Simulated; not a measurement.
# Te2Mo monolayer (2H): phonon inputs changed

Which inputs matter for the phonons of Te2Mo monolayer (2H), and which break the run?

Main program and level: unnamed code; DFT PBEsol, scalar-relativistic, plane waves, PAW.

### Step 1. The structure

The cell holds 3 atoms: 1 Mo and 2 Te. Cell: a = 3.491 Å, b = 3.491 Å, c = 31.000 Å, α = 90.0°, β = 90.0°, γ = 120.0°. Vacuum lies along c.

### Step 2. Zone-centre response

The cell comes from relaxations at this level that are not shown. The zone centre comes first: it holds the modes that light can see, as far as symmetry allows. The response to a homogeneous field gives the Born charges and the dielectric tensor, and its change with displacement the Raman tensors.

The input, input.yaml:

```yaml
crystal:
  lattice:
    - [3.4910240159, 0.0, 0.0]
    - [-1.745512008, 3.023315483, 0.0]
    - [0.0, 0.0, 31.0]
  atoms:
    - { symbol: Mo, position: [0.3333333333, 0.6666666667, 0.3225806452] }
    - { symbol: Te, position: [0.6666666667, 0.3333333333, 0.3807550545] }
    - { symbol: Te, position: [0.6666666667, 0.3333333333, 0.2644062358] }
  periodic: [true, true, false]
kpoints:
  mp_grid: { grid: [12, 12, 1] }
hamiltonian:
  xc: pbesol
scf:
  occupations: { method: fixed }
output:
  eigenvalues: true
phonons:
  method: dfpt
  dielectric: true
  raman: true
```

Command:

```
$ dft run input.yaml --threads 8 --pin off --max-ram 14336MiB --backend cpu --events-out ev --progress --plain --runs-dir out
```

Numbers of over 12 decimals in the logs are rounded to 6 here.

Log:

```text
Warning: phonons.dielectric: true without phonons.rigid_motions: the static dielectric tensor ε⁰ will be withheld (ε∞, Z* and the rows of modes are given); for a crystal or a slab, whose only rigid motions are the translations, set phonons.rigid_motions: translations
Warning: crystal.symmetry: narrowed to the stabiliser of the run's FFT grids — unitary ops 12 → 6. A phonons.method: dfpt run fills in the rows of the dynamical matrix that it does not solve by its symmetry operations, which is exact only for operations that map its FFT grids onto themselves: filled in by any other, the frequencies could depend on the order in which like atoms are typed, or, by more than the grids' own error, on where the crystal sits among the grids' points. Excluded: 6 operations. The run can therefore solve more perturbations, solve them on more k-points, or both, and cost more. [rest of the remark cut]
Engine: dft, aarch64-unknown-linux-gnu
Pseudopotentials: kind: paw
Pseudopotential: Mo, paw, valence charge 14, recommended cutoff 420 eV (normal), Mo.paw
Pseudopotential: Te, paw, valence charge 16, recommended cutoff 420 eV (normal), Te.paw
Functional definition: PBEsol
  exchange = pbesol_x
  correlation = pbesol_c
Crystal: 3 atoms, lattice volume = 327.188 Å³
Basis set: ecut = 420 eV, 6373 PW (Γ), exchange–correlation on 48×48×432 points (8 copies of the dense FFT grid, shifted against one another)
Bands: 28, of which v1, the nominal top of the filled ones, is band 23 counted from 1 (22 counted from 0)
Symmetry: 12 space group operations
k-points: 43 of 144 (irreducible under 2 space group operations, time reversal used)
Non-local potential: Mo, projectors of the file, l = 0: 3, l = 1: 2, l = 2: 2, l = 3: 1
Non-local potential: Te, projectors of the file, l = 0: 2, l = 1: 2, l = 2: 2, l = 3: 2
PAW form: soft (Blöchl's): semilocal exchange-correlation on the pseudo side does not see the compensation charge
PAW frozen core: Mo, regenerated for the run's functional, and the local potential with it (the file was generated under x = pbe(κ = 0.804, μ = 0.219515), c = pbe(β = 0.066725))
PAW frozen core: Te, regenerated for the run's functional, and the local potential with it (the file was generated under x = pbe(κ = 0.804, μ = 0.219515), c = pbe(β = 0.066725))
PAW one-centre angular grid: Mo, 590 points (default); XC on 64 Gauss nodes
PAW one-centre angular grid: Te, 590 points (default); XC on 64 Gauss nodes
Initial density: superposition of atomic densities (neutral atoms: chi_scale 0, normalization atom), corrected by the library's trained network
Initial wavefunctions: pseudopotential atomic-orbital guess
Functional: x = pbesol(κ = 0.804, μ = 0.123457), c = pbesol(β = 0.046)
SCF iter   1: F=—  HF=-18701.271972 eV  |F-HF|=—  |Δ(HF+E_count)|=         —  Δρ=2.72e-3  dr2=1.30e-2  ethr=1.77e-3  ⟨swp⟩=7.7  Hψ=5905  notcnv=0  defer=125
preconditioner: auto → Resta (q_TF=auto, 1.967 Å⁻¹)  ε∞=2.4  [insulator: Δε(μ)=1.232 eV  Ē_g=7.418 eV  n_scr=18 (ndim 8)  ℏωp=8.7 eV  f_vac=0.750  ε∞_Penn≈2.4  vacuum switching on, ρ_ref=4.0e-3 e/Å³]
SCF iter   2: F=—  HF=-18701.275068 eV  |F-HF|=—  |Δ(HF+E_count)|=   3.10e-3  Δρ=1.43e-3  dr2=7.30e-3  ethr=2.83e-5  ⟨swp⟩=4.0  Hψ=2988  notcnv=0  defer=129
SCF iter   3: F=—  HF=-18701.277458 eV  |F-HF|=—  |Δ(HF+E_count)|=   2.39e-3  Δρ=1.28e-3  dr2=1.46e-2  ethr=1.59e-5  ⟨swp⟩=4.7  Hψ=2452  notcnv=0  defer=129
SCF iter   4: F=—  HF=-18701.276387 eV  |F-HF|=—  |Δ(HF+E_count)|=   1.07e-3  Δρ=2.01e-4  dr2=8.65e-5  ethr=1.59e-5  ⟨swp⟩=3.2  Hψ=1741  notcnv=0  defer=129
SCF iter   5: F=—  HF=-18701.276426 eV  |F-HF|=—  |Δ(HF+E_count)|=   3.82e-5  Δρ=5.74e-5  dr2=1.02e-5  ethr=1.88e-7  ⟨swp⟩=4.1  Hψ=2938  notcnv=0  defer=129
SCF iter   6: F=—  HF=-18701.276427 eV  |F-HF|=—  |Δ(HF+E_count)|=   1.30e-6  Δρ=1.77e-5  dr2=1.20e-6  ethr=2.22e-8  ⟨swp⟩=3.0  Hψ=2424  notcnv=0  defer=125
SCF iter   7: F=—  HF=-18701.276513 eV  |F-HF|=—  |Δ(HF+E_count)|=   8.66e-5  Δρ=5.27e-6  dr2=1.56e-7  ethr=2.60e-9  ⟨swp⟩=3.2  Hψ=2136  notcnv=0  defer=126
SCF iter   8: F=—  HF=-18701.276514 eV  |F-HF|=—  |Δ(HF+E_count)|=   1.15e-7  Δρ=1.75e-6  dr2=9.65e-9  ethr=3.38e-10  ⟨swp⟩=3.7  Hψ=2830  notcnv=0  defer=126
SCF iter   9: F=—  HF=-18701.276514 eV  |F-HF|=—  |Δ(HF+E_count)|=   7.45e-9  Δρ=3.16e-7  dr2=3.29e-10  ethr=2.10e-11  ⟨swp⟩=3.4  Hψ=2238  notcnv=0  defer=126
SCF iter  10: F=-18701.276514 eV  HF=-18701.276514 eV  |F-HF|=1.02e-10  |Δ(HF+E_count)|=   1.34e-9  Δρ=5.99e-8  dr2=1.19e-11  ethr=1.00e-12  ⟨swp⟩=28.1  Hψ=13140  notcnv=0
SCF 1 converged in 10 iterations: F = -18701.276514 eV  dr2 = 1.19e-11
  greatest PAW one-centre occupation: 0.999 electrons in one spin orbital (limit 2), on the Mo atom at site 0 (counted from 0), in its partial waves of l = 0
DFPT response loops at Γ: preconditioner auto → none (the input reference at scf.mixing.eps_inf says where Resta's filter doesn't serve); β = 0.50; Broyden in place of MSR1
── the response to a field inside a basis, on 16×16×2 k-points: an SCF that follows is theirs, and a resumed run solves both again ──
Bands: 24, of which v1, the nominal top of the filled ones, is band 23 counted from 1 (22 counted from 0)
k-points: 136
Initial density: handed on by an earlier stage of this run
Initial wavefunctions: pseudopotential atomic-orbital guess (no wavefunctions were taken with the density)
Eigensolver: Dense (136 Hₖ)
SCF iter   1: F=—  HF=-18701.264304 eV  |F-HF|=—  |Δ(HF+E_count)|=         —  Δρ=6.38e-5  dr2=2.95e-6  ethr=1.00e-1
preconditioner: auto → Resta (q_TF=auto, 1.967 Å⁻¹)  ε∞=3.1  [insulator: Δε(μ)=1.210 eV  Ē_g=5.974 eV  n_scr=18 (ndim 8)  ℏωp=8.7 eV  f_vac=0.749  ε∞_Penn≈3.1  vacuum switching on, ρ_ref=2.6e-3 e/Å³]
SCF iter   2: F=—  HF=-18701.264307 eV  |F-HF|=—  |Δ(HF+E_count)|=   3.00e-6  Δρ=3.32e-5  dr2=8.49e-7  ethr=6.42e-9
SCF iter   3: F=—  HF=-18701.264308 eV  |F-HF|=—  |Δ(HF+E_count)|=   1.31e-6  Δρ=5.24e-6  dr2=2.86e-7  ethr=1.85e-9
SCF iter   4: F=—  HF=-18701.264308 eV  |F-HF|=—  |Δ(HF+E_count)|=   9.51e-9  Δρ=3.66e-6  dr2=1.34e-7  ethr=6.22e-10
SCF iter   5: F=—  HF=-18701.264308 eV  |F-HF|=—  |Δ(HF+E_count)|=   1.28e-8  Δρ=1.03e-6  dr2=9.01e-9  ethr=2.91e-10
SCF iter   6: F=—  HF=-18701.264308 eV  |F-HF|=—  |Δ(HF+E_count)|=  2.18e-11  Δρ=2.46e-7  dr2=5.30e-10  ethr=1.96e-11
SCF iter   7: F=-18701.264308 eV  HF=-18701.264308 eV  |F-HF|=2.91e-11  |Δ(HF+E_count)|=  3.64e-11  Δρ=2.87e-8  dr2=9.93e-12  ethr=1.15e-12
SCF 1 converged in 7 iterations: F = -18701.264308 eV  dr2 = 9.93e-12
DFPT response loops at Γ: mixed as the last ones told, above
DFPT response loops at Γ: mixed as the last ones told, above
SCF converged after 10 iterations
Free energy (F): -18701.276514 eV
Harris-Foulkes:  -18701.276514 eV  (|F-HF|=1.02e-10)
Internal energy: -18701.276514 eV  (E = F + TS)
E sigma→0 (E₀):  -18701.276514 eV
Fermi energy:    -4.926745 eV
--- Per-component energies (eV) ---
  E_band       = -1362.117894
  E_kinetic    = 805.811480
  E_local      = -110586.728877  (includes V_loc(G=0)·N_el)
  E_nonlocal   = -469.561025
  E_hartree    = 55116.830317
  E_xc         = -430.152551
  E_vxc        = -438.130164  (∫ρ·V_xc dr)
  E_paw        = -12314.378992  (= ΣΔE_a)
  E_vpaw       = -907.169299  (= ΣTr[D̂ρ^β])
  E_aug_tail   = -0.000309  (compensation charges beyond the density's cutoff)
  E_ewald      = 49175.944514
  E_core_change = 0.958930  (= ΣΔE_core)
  E_smearing   = -0.000000  (= −TS)
  E_closure    = -0.000000  (closes the sum)
  Σ components = -18701.276514   (vs F -18701.276514, Δ=0.00e0)
--- Band table (eV; the first three rows and the last of 43) ---
  k-point 0: bands = [... 19 lower, -6.5582, -5.7537, -5.7537, -5.4935, -1.6543 (-1.6543°), -1.6543 (-1.6543°), -1.3574, -1.3574, ... 1 higher]
  k-point 1: bands = [... 19 lower, -6.4739, -5.8862, -5.6811, -5.4943, -2.0780, -1.9605, -1.5804 (-1.5804°), -1.5729, ... 1 higher]
  k-point 2: bands = [... 19 lower, -6.2352, -6.2115, -5.7446, -5.5561, -2.8843, -2.6299, -2.0896, -1.3979, ... 1 higher]
  k-point 42: bands = [... 19 lower, -7.8848, -7.6450, -6.3611, -5.2370, -3.4403, -2.9933, -2.8426, -1.0978, ... 1 higher]
  ° read free of the cell's end (the report's vacuum.weakly_bound_levels)
--- Phonons (Γ-DFPT): 6 representative perturbations + reference, on 43 of 144 k-points (Σ response iterations 25) ---
  ASR residual: 2.682e-4 → 0.000e0 eV/Å²; symmetrization residual: 7.167e-5 eV/Å²
  The last average, over the group as it would stand without the narrowing to the FFT grids, took up to 1.428e-6 eV/Å² of the zone centre's force constants
  ASR residual per site (eV/Å²): 2.68e-4 1.87e-4 1.91e-4
  Γ frequencies (cm⁻¹): 0.00 0.00 0.00 118.18 118.18 173.33 238.21 238.21 295.28
  ε∞ (high-frequency dielectric tensor):
        5.146430    -0.000000     0.000000
       -0.000000     5.146430     0.000000
        0.000000     0.000000     1.202958
  α∞ (the layer's polarisability for a field applied outside it; Å, Gaussian; ε∞ is over the cell's 31.000 Å):
       10.228834    -0.000000     0.000000
       -0.000000    10.228834     0.000000
        0.000000     0.000000     0.500677
  ε⁰ (static dielectric tensor): not given — the deck does not say what the cell's rigid motions are, and on a molecule in a box or a wire the rigid rotations would enter the sum over the modes at Γ. For a crystal or a slab, whose only rigid motions are the translations, set phonons.rigid_motions: translations.
  Born effective charges Z* (e; rows j = field, columns β = displacement):
    site 0:
        -3.31264    0.00000    0.00000
         0.00000   -3.31264    0.00000
         0.00000    0.00000   -0.15901
    site 1:
         1.65632   -0.00000    0.00000
        -0.00000    1.65632    0.00000
         0.00000    0.00000    0.07950
    site 2:
         1.65632   -0.00000   -0.00000
        -0.00000    1.65632   -0.00000
        -0.00000   -0.00000    0.07950
  Z* charge neutrality: 1.594e-3 e pre-enforcement
  solved inside a basis spanned on kpoints, on 16×16×2 k-points transformed towards the longest dipole: ε∞ is read to err by 1.7e-2, Z* by 1.8e-2 e (field_mesh: kpoints solves on kpoints); Z* is corrected for what the basis lacks
  Raman tensors (in the event stream and the table raman_tensors.tsv): an entry may err by 2.8e-1 Å², one of the second-order susceptibility by 1.5e-1 pm/V (basis, points and sum rule); their sum over the sites missed zero by 3.267e-4 Å² ahead of its enforcement
  optical modes at Γ without the LO–TO term, one row a degenerate level:
      ω (cm⁻¹)  modes    IR ((D/Å)²/amu)  static Raman (Å⁴/amu)  depolarisation
        118.18      2             0.0000                 0.1284           0.750
        173.33      1             0.0000               454.6788           0.117
        238.21      2             7.2612                 0.7518           0.750
        295.28      1             0.0084                 0.0000               —
```

Elapsed: 8.3 min, on 8 threads of Arm Neoverse V2, shared host; peak memory 3.8 GiB.

This step gave:

| Property | Result |
| --- | --- |
| gap on the k-mesh | 1.203 eV |
| sum-rule residual before enforcement | 2.68e-4 eV/Å² |
| miss of the charge sum rule | 0.001594 e |
| estimated error of the dielectric tensor | 0.01658 |
| estimated error of the Born charges | 0.01762 e |
| point group | -6m2 |
| area per atom | 3.518 Å² |
| highest optical mode at the zone centre (no LO-TO term) | 295.3 cm⁻¹ |
| lowest optical zone-centre mode | 118.2 cm⁻¹ |
| largest Born charge (third of the trace) | -2.261 e |

Without the LO-TO term. Patterns of degenerate modes are one choice out of their space. The modes at Γ (shares of kinetic energy by element, %):

```tsv
mode	frequency (cm⁻¹)	symmetry	Mo %	Te %
1	0.0	acoustic	27	73
2	0.0	acoustic	27	73
3	0.0	acoustic	27	73
4	118.2	E''	0	100
5	118.2	E''	0	100
6	173.3	A1'	0	100
7	238.2	E'	73	27
8	238.2	E'	73	27
9	295.3	A2''	73	27
```

Displacements in mode 4 (118.2 cm⁻¹), the largest set to 1:
```
Mo1  0.00  0.00  0.00
Te2  0.00 -1.00  0.00
Te3  0.00  1.00  0.00
```

Displacements in mode 9 (295.3 cm⁻¹), the largest set to 1:
```
Mo1  0.00  0.00  1.00
Te2  0.00  0.00 -0.38
Te3  0.00  0.00 -0.38
```

Before it was imposed, the acoustic sum rule was missed by 2.7e-4 eV/Å² and the charge sum rule by 0.0016 e. Small misses are needed for a sound result but don't prove that mesh and cutoff are converged. The lowest optical mode is real, 118 cm⁻¹.

### Step 3. The dispersion

Stability and thermal properties need the whole zone. Linear response on a 6×6×1 q mesh gives force constants as far as a supercell of that size would, and the tensors from the zone-centre run are typed in so that the long-range dipole term is interpolated apart.

input.yaml, the sections that differ from step 2:

```yaml
phonons:
  method: dfpt
  qmesh: [6, 6, 1]
  temperatures: { t_max: 1000, t_step: 50 }
  qpath:
    path:
      - [0.0, 0.0, 0.0]
      - [0.5, 0.0, 0.0]
      - [0.33333333, 0.33333333, 0.0]
      - [0.0, 0.0, 0.0]
    npoints: 10
  isolated: true
  non_analytic_term:
    high_frequency_dielectric_tensor: [[5.1464, 0.0, 0.0], [0.0, 5.1464, 0.0], [0.0, 0.0, 1.203]]
    born_effective_charges:
      - { species: Mo, tensor: [[-3.3126, 0.0, 0.0], [0.0, -3.3126, 0.0], [0.0, 0.0, -0.159]] }
      - { species: Te, tensor: [[1.6563, 0.0, 0.0], [0.0, 1.6563, 0.0], [0.0, 0.0, 0.0795]] }
      - { species: Te, tensor: [[1.6563, 0.0, 0.0], [0.0, 1.6563, 0.0], [0.0, 0.0, 0.0795]] }
    source: "zone-centre run at this cell"
# crystal, kpoints, hamiltonian, scf, output: as in step 2
```

Log:

```text
Warning: phonons: the dynamical matrix that this run interpolates holds no multipole term above the dipole-dipole one, and a site of this crystal is no centre of inversion, so its interpolated transverse optical and acoustic branches and sound speeds can stay off near Gamma, and the density of states and the thermodynamics with them. What a run solves at a wave vector of phonons.qpoints, Gamma apart, where the deck admits one, is free of this, and under fd what a larger phonons.supercell samples
[...]
Crystal: 3 atoms, lattice volume = 327.188 Å³
Basis set: ecut = 420 eV, 6373 PW (Γ), exchange–correlation on 48×48×432 points (8 copies of the dense FFT grid, shifted against one another)
Bands: 28, of which v1, the nominal top of the filled ones, is band 23 counted from 1 (22 counted from 0)
Symmetry: 12 space group operations
k-points: 19 of 144 (irreducible under 6 space group operations, time reversal used)
[...]
SCF iter   1: F=—  HF=-18701.273422 eV  |F-HF|=—  |Δ(HF+E_count)|=         —  Δρ=2.73e-3  dr2=1.31e-2  ethr=1.77e-3  ⟨swp⟩=7.7  Hψ=2574  notcnv=0  defer=54
[...]
SCF iter  11: F=-18701.276514 eV  HF=-18701.276514 eV  |F-HF|=4.37e-11  |Δ(HF+E_count)|=  1.09e-10  Δρ=1.65e-8  dr2=1.21e-12  ethr=1.00e-12  ⟨swp⟩=26.2  Hψ=5365  notcnv=0
SCF 1 converged in 11 iterations: F = -18701.276514 eV  dr2 = 1.21e-12
[...]
NSCF: frozen V_eff on 19 k-points
[...]
DFPT response loops at q = (0, 0, 0) (fractional): preconditioner auto → none (the input reference at scf.mixing.eps_inf says where Resta's filter doesn't serve); β = 0.50; Broyden in place of MSR1
[...]
SCF converged after 11 iterations
Free energy (F): -18701.276514 eV
[...]
Internal energy: -18701.276514 eV  (E = F + TS)
E sigma→0 (E₀):  -18701.276514 eV
Fermi energy:    -4.926743 eV
[...]
--- Band table (eV; the first three rows and the last of 19) ---
  k-point 0: bands = [... 19 lower, -6.5582, -5.7537, -5.7537, -5.4935, -1.6543 (-1.6543°), -1.6543 (-1.6543°), -1.3574, -1.3574, ... 1 higher]
  k-point 1: bands = [... 19 lower, -6.4739, -5.8862, -5.6811, -5.4943, -2.0780, -1.9605, -1.5804 (-1.5804°), -1.5729, ... 1 higher]
  k-point 2: bands = [... 19 lower, -6.2352, -6.2115, -5.7446, -5.5561, -2.8843, -2.6299, -2.0896, -1.3979, ... 1 higher]
  k-point 18: bands = [... 19 lower, -7.9780, -7.8625, -6.6998, -4.9267, -3.7237, -3.0730, -2.2475, -0.6533, ... 1 higher]
  ° read free of the cell's end (the report's vacuum.weakly_bound_levels)
--- Phonons (Γ-DFPT): 6 representative perturbations + reference (Σ response iterations 24) ---
  ASR residual: 7.945e-5 → 0.000e0 eV/Å²; symmetrization residual: 4.932e-5 eV/Å²
[...]
ASR residual per site (eV/Å²): 7.94e-5 3.18e-5 2.76e-5
  Γ frequencies (cm⁻¹): 0.00 0.00 0.00 118.18 118.18 173.33 238.21 238.21 295.28
--- Phonons (arbitrary-q DFPT): 7 irreducible q on the 6×6×1 mesh ---
  q = [0.0000, 0.0000, 0.0000] (star 1, of the zone-centre solve; hermiticity 4.41e-6, symmetrization 4.07e-11, taken by the last average 8.83e-8): -0.00 -0.00 0.00 118.18 118.18 173.33 238.21 238.21 295.28
  q = [0.0000, 0.1667, 0.0000] (star 6, 9 solved perturbations on 78 of 144 k-point pairs; hermiticity 3.62e-6, symmetrization 2.37e-10, taken by the last average 7.45e-7): 28.65 43.62 69.19 122.35 135.01 166.39 240.05 247.93 286.31
[...]
q = [0.1667, 0.1667, 0.0000] (star 6, 6 solved perturbations in 666 linear systems a pass and spin channel, the states on 144 of 144 k-point pairs; hermiticity 4.16e-6, symmetrization 4.39e-10, taken by the last average 3.66e-7): 62.89 74.59 91.29 131.04 147.58 158.36 236.61 250.14 274.85
[...]
sum rule: each row above includes the acoustic sum rule's correction from the zone centre's row sums; it moved no ω² by more than (0.47 cm⁻¹)²
  mesh force constants: q→R imaginary residual 9.16e-19; ASR residual 7.945e-5 → 0.000e0 eV/Å²; symmetrization residual 1.066e-14 eV/Å²
  interpolated dispersion: 31 rows × 9 modes
  density of states and harmonic sums: on the 24×24×1 q-mesh, interpolated from the force constants of a 6×6×1 supercell (with the dipole–dipole term of supplied tensors)
  largest difference from the sums on the solved wave vectors: F 2.90e-2 eV, S 3.57e-5 and C_V 6.73e-6 eV/K
  zero-point energy: 0.088750 eV/cell   skipped modes (ω ≤ 0): 3   left out of the sums: 5.79e-4 of the cell's modes: C_V's classical limit lies that fraction below 3 k_B per atom; for a crystal, a wire or a layer, F and S can be off by more, and a phonons.interpolated_qmesh denser along its periods is the remedy for the sampling
```

Wall time 7.9 min (8 threads); peak memory 3.3 GiB.

Numbers from this step:

```yaml
sum_rule_residual_before_enforcement: 7.94e-5 eV/Å²
lowest_frequency_on_the_path: 0 cm⁻¹
highest_frequency_on_the_path_or_at_a_solved_wavevector: 295.3 cm⁻¹
mean_frequency: 159.1 cm⁻¹
lowest_mode_on_the_q_mesh_acoustic_modes_at_gamma_apart: 28.65 cm⁻¹
zero_point_energy_per_atom: 29.58 meV
heat_capacity_at_300_k: 23.54 J/(mol atoms K)
vibrational_entropy_at_300_k: 35.77 J/(mol atoms K)
edges_of_the_widest_gap_between_branches_on_path_and_mesh: 173.3, 225.4 cm⁻¹
```

Frequencies (cm⁻¹) solved at each irreducible wavevector; negative means imaginary. Frequencies by wavevector, by row:

```tsv
q in reciprocal lattice units	star	mode 1	mode 2	mode 3	mode 4	mode 5	mode 6	mode 7	mode 8	mode 9
0 0 0	1	0	0	0	118.2	118.2	173.3	238.2	238.2	295.3
0 0.1667 0	6	28.6	43.6	69.2	122.3	135	166.4	240.1	247.9	286.3
0 0.3333 0	6	69.7	77.9	104.2	129.3	151.4	158.7	238.2	246.2	271
0 -0.5 0	3	76.9	102.2	104.8	132.3	152.2	162.7	235.5	245.3	262.7
0.1667 0.1667 0	6	62.9	74.6	91.3	131	147.6	158.4	236.6	250.1	274.9
0.1667 0.3333 0	12	79.5	96.6	100.8	140.4	151.1	157.5	230	253.4	263
0.3333 0.3333 0	2	61.9	104.6	116.2	146.3	150.1	150.8	225.4	259.2	259.6
```

Symmetry leaves 7 wavevectors to solve. The lowest mode among them, the acoustic zeros apart, lies at q = (0, 0.167, 0) and is real, 28.6 cm⁻¹.

(Continued in part 2 of 2.)

[Logs are printed without paths, hosts, clocks, repeated set-up lines and the standing remarks that a program may print on its own settings, such as how far it seeks lower states.]

[Hosts, paths, dates, database ids (printed as entryN), source tags and the programs' standing remarks are cut or masked in the printed files.]
